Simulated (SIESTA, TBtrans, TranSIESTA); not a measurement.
# Transport through CO in line between two Pb chains (relaxed at zero bias, lead layers held), part 3 of 3

Aim: the current through CO in line between two Pb chains (relaxed at zero bias, lead layers held) as the bias grows, with the potential solved under bias. The current runs along the third cell vector; the first and last atoms are layers of the leads.

SIESTA 5.4.2, TranSIESTA 5.4.2 and TBtrans 5.4.2; PBE, numerical atomic orbitals (DZP), PseudoDojo norm-conserving files converted to PSML; Green functions with half-infinite leads (the session's first sound run).

So far, transmission at the Fermi level: step 5 (transmission at zero bias, case first run) 1.12; step 11 (bias 0.75 V) 0.828; step 12 (bias 1 V) 0.613; step 13 (bias 1.25 V) 0.423; step 15 (bias 1.5 V) 0.0744.

### 18. Self-consistent junction, 0 V: negf = false and bias = [0]

This step: PBE, numerical atomic orbitals (DZP), PseudoDojo norm-conserving files converted to PSML; periodic run of the junction (SIESTA 5.4.2).

Changed here: periodic cell. A periodic run needs no contour and no self-energies in its cycle; at zero bias it agrees with the open one where the leads screen well.

Input file DEV.fdf:

```
SystemLabel DEV
NumberOfAtoms 12
NumberOfSpecies 3
%block ChemicalSpeciesLabel
  1 82 Pb
  2 6 C
  3 8 O
%endblock ChemicalSpeciesLabel
LatticeConstant 1.0 Ang
%block LatticeVectors
  9.000000 0.000000 0.000000
  0.000000 9.000000 0.000000
  0.000000 0.000000 31.290300
%endblock LatticeVectors
AtomicCoordinatesFormat Ang
%block AtomicCoordinatesAndAtomicSpecies
  4.500000 4.500000 1.450000 1
  4.500000 4.500000 4.350000 1
  4.500000 4.500000 7.250000 1
  4.500000 4.500000 10.042109 1
  4.500000 4.500000 12.820697 1
  4.500000 4.500000 14.978481 2
  4.500000 4.500000 16.174334 3
  4.500000 4.500000 18.578396 1
  4.500000 4.500000 21.320671 1
  4.500000 4.500000 24.040300 1
  4.500000 4.500000 26.940300 1
  4.500000 4.500000 29.840300 1
%endblock AtomicCoordinatesAndAtomicSpecies
XC.Functional GGA
XC.Authors PBE
PAO.BasisSize DZP
PAO.EnergyShift 0.01 Ry
PAO.SplitNorm 0.15
Mesh.Cutoff 300 Ry
ElectronicTemperature 300 K
Spin non-polarized
MaxSCFIterations 200
SCF.MustConverge true
SCF.DM.Tolerance 0.0001
SCF.H.Tolerance 0.001 eV
SCF.Mixer.Method Pulay
SCF.Mixer.Weight 0.1
SCF.Mixer.History 10
WriteMullikenPop 1
%block kgrid.MonkhorstPack
  1 0 0 0.0
  0 1 0 0.0
  0 0 5 0.0
%endblock kgrid.MonkhorstPack
%block TS.Elecs
  Left
  Right
%endblock TS.Elecs
%block TS.Elec.Left
  HS ELEC.TSHS
  DM-init bulk
  chemical-potential Left
  semi-inf-direction -A3
  electrode-position 1
  bulk true
  Eta 0.0001 eV
  Out-of-core true
  tbt.Out-of-core false
%endblock TS.Elec.Left
%block TS.Elec.Right
  HS ELEC.TSHS
  DM-init bulk
  chemical-potential Right
  semi-inf-direction +A3
  electrode-position end -1
  bulk true
  Eta 0.0001 eV
  Out-of-core true
  tbt.Out-of-core false
%endblock TS.Elec.Right
%block TS.ChemPots
  Left
  Right
%endblock TS.ChemPots
%block TS.ChemPot.Left
  mu V/2
  contour.eq
    begin
      C-Left
      T-Left
    end
%endblock TS.ChemPot.Left
%block TS.Contour.C-Left
  part circle
  from -40.0 eV + V/2 to -10 kT + V/2
  points 25
  method g-legendre
%endblock TS.Contour.C-Left
%block TS.Contour.T-Left
  part tail
  from prev to inf
  points 10
  method g-fermi
%endblock TS.Contour.T-Left
%block TS.ChemPot.Right
  mu -V/2
  contour.eq
    begin
      C-Right
      T-Right
    end
%endblock TS.ChemPot.Right
%block TS.Contour.C-Right
  part circle
  from -40.0 eV - V/2 to -10 kT - V/2
  points 25
  method g-legendre
%endblock TS.Contour.C-Right
%block TS.Contour.T-Right
  part tail
  from prev to inf
  points 10
  method g-fermi
%endblock TS.Contour.T-Right
TS.Elecs.Neglect.Principal true
TS.Contours.Eq.Pole 2.5 eV
%block TS.Contours.nEq
  neq
%endblock TS.Contours.nEq
%block TS.Contour.nEq.neq
  part line
  from -|V|/2 - 5 kT to |V|/2 + 5 kT
  delta 0.02 eV
  method mid-rule
%endblock TS.Contour.nEq.neq
SaveElectrostaticPotential true
DM.UseSaveDM true
SolutionMethod diagon
TS.HS.Save true
```

Run with:

```sh
OMP_NUM_THREADS=1 mpirun -n 4 siesta DEV.fdf > main.v0.scf0.out
```

Wall time 18 s (4 MPI ranks of Arm Neoverse V2, shared host); peak memory 1.2 GiB.

This step gave:

```yaml
free_energy: -19736.9766 eV
fermi_energy: -3.767 eV
lead_step: -0.08452 eV
```

Counted from each run's Fermi level, the end layer's on-site energies lie 0.085 eV from those of the bulk electrode, a step that scatters a little.

### 19. T(E) at 0 V: negf = false and bias = [0]

This step: PBE, numerical atomic orbitals (DZP), PseudoDojo norm-conserving files converted to PSML; Hamiltonian of the periodic cell between leads' self-energies (TBtrans 5.4.2).

Input file TBT.fdf:

```
TS.Voltage 0 eV
TBT.HS DEV.TSHS
%block TBT.k
  1 0 0 0.0
  0 1 0 0.0
  0 0 1 0.0
%endblock TBT.k
%block TBT.Contour.line
  from -2.0125 eV to 2.0125 eV
  delta 0.025 eV
  method mid-rule
%endblock TBT.Contour.line
TBT.T.Bulk true
TBT.DOS.Gf true
TBT.T.Eig 3
TBT.Elecs.Eta 0.0001 eV
TBT.DOS.A true
TBT.Current.Orb true
%include DEV.fdf
```

Run with:

```sh
OMP_NUM_THREADS=1 mpirun -n 4 tbtrans TBT.fdf > main.v0.tbt0.out
```

It took 1.4 s on 4 MPI ranks; peak memory 0.21 GiB.

Numbers from this step:

```yaml
transmission_at_the_fermi_level: 1.161
conductance: 1.156 G₀
thermopower: -5.161 μV/K
```

One spin. Table of transmission by energy, zero at the Fermi level:

energy (eV), transmission and a bar:
```
   -2.000       0.03 
   -1.900       0.04 
   -1.800       0.04 
   -1.700       0.05 
   -1.600       0.05 #
   -1.500       0.05 #
   -1.400       0.06 #
   -1.300       0.06 #
   -1.200       0.06 #
   -1.100       0.07 #
   -1.000       0.07 #
   -0.900       0.07 #
   -0.800       0.07 #
   -0.700       0.07 #
   -0.675       0.84 ####################
   -0.600       0.64 ###############
   -0.500       0.61 ##############
   -0.400       0.67 ################
   -0.300       0.78 ###################
   -0.200       0.92 ######################
   -0.100       1.06 ##########################
    0.000       1.16 ############################
    0.100       1.22 ##############################
    0.175       1.23 ##############################
    0.200       1.23 ##############################
    0.300       1.19 #############################
    0.400       1.14 ############################
    0.500       1.07 ##########################
    0.600       0.99 ########################
    0.700       0.91 ######################
    0.800       0.84 ####################
    0.900       0.77 ###################
    1.000       0.72 #################
    1.100       0.67 ################
    1.200       0.63 ###############
    1.300       0.60 ##############
    1.400       0.58 ##############
    1.500       0.57 #############
    1.600       0.56 #############
    1.700       0.55 #############
    1.800       0.55 #############
    1.900       0.55 #############
    2.000       0.55 #############
```

The conductance is 1.16 G0, 3.7 % over that of the case first run. The largest eigenchannels at the Fermi level pass 0.55, 0.55 and 0.065. By hand: Mott's formula S = −(π²k²T/3e) d ln T/dE has the factor 7.33 µV/K × eV at 300 K; T(−0.05 eV) = 1.114 and T(+0.05 eV) = 1.196 give a slope of 0.714 per eV and S ≈ -5.23 µV/K, against -5.16 from the full integral.

### 20. Summary of results

| Quantity | Value |
| --- | --- |
| conductance, first run | 1.11 G₀ |
| conductance, periodic cell | 1.16 G₀ |
| largest force component left on a free atom in the relaxation shown, at its settings | 0.0320 eV/Å |
| current at 1.5 V, first run | 49.5 μA |

In words: The junction conducts 1.11 G0 at zero bias and carries 49.5 μA at 1.5 V. In the case first run the junction passes 37 % of what the lead's channels allow. At 1.5 V the self-consistent current is 0.43 times what the zero-bias transmission gives. The current falls with rising bias somewhere in the sweep (negative differential resistance); finite bands of thin leads often cause that. Under bias the potential overshoots the leads' levels inside the junction. The leads are evenly spaced chains of single atoms, an idealisation: real ones can dimerise or buckle, and some carry moments. Spin-orbit coupling is left out. Of the session's 20 records, 3 are not shown: repeated electrode runs and relaxations, cycles of the same form as earlier ones, some side tests of settings, or summaries that rest on unsound runs.

[Logs are printed without paths, hosts, clocks, repeated set-up lines and the standing remarks that a program may print on its own settings, such as how far it seeks lower states.]

[Hosts, paths, dates, database ids (printed as entryN), source tags and the programs' standing remarks are cut or masked in the printed files.]
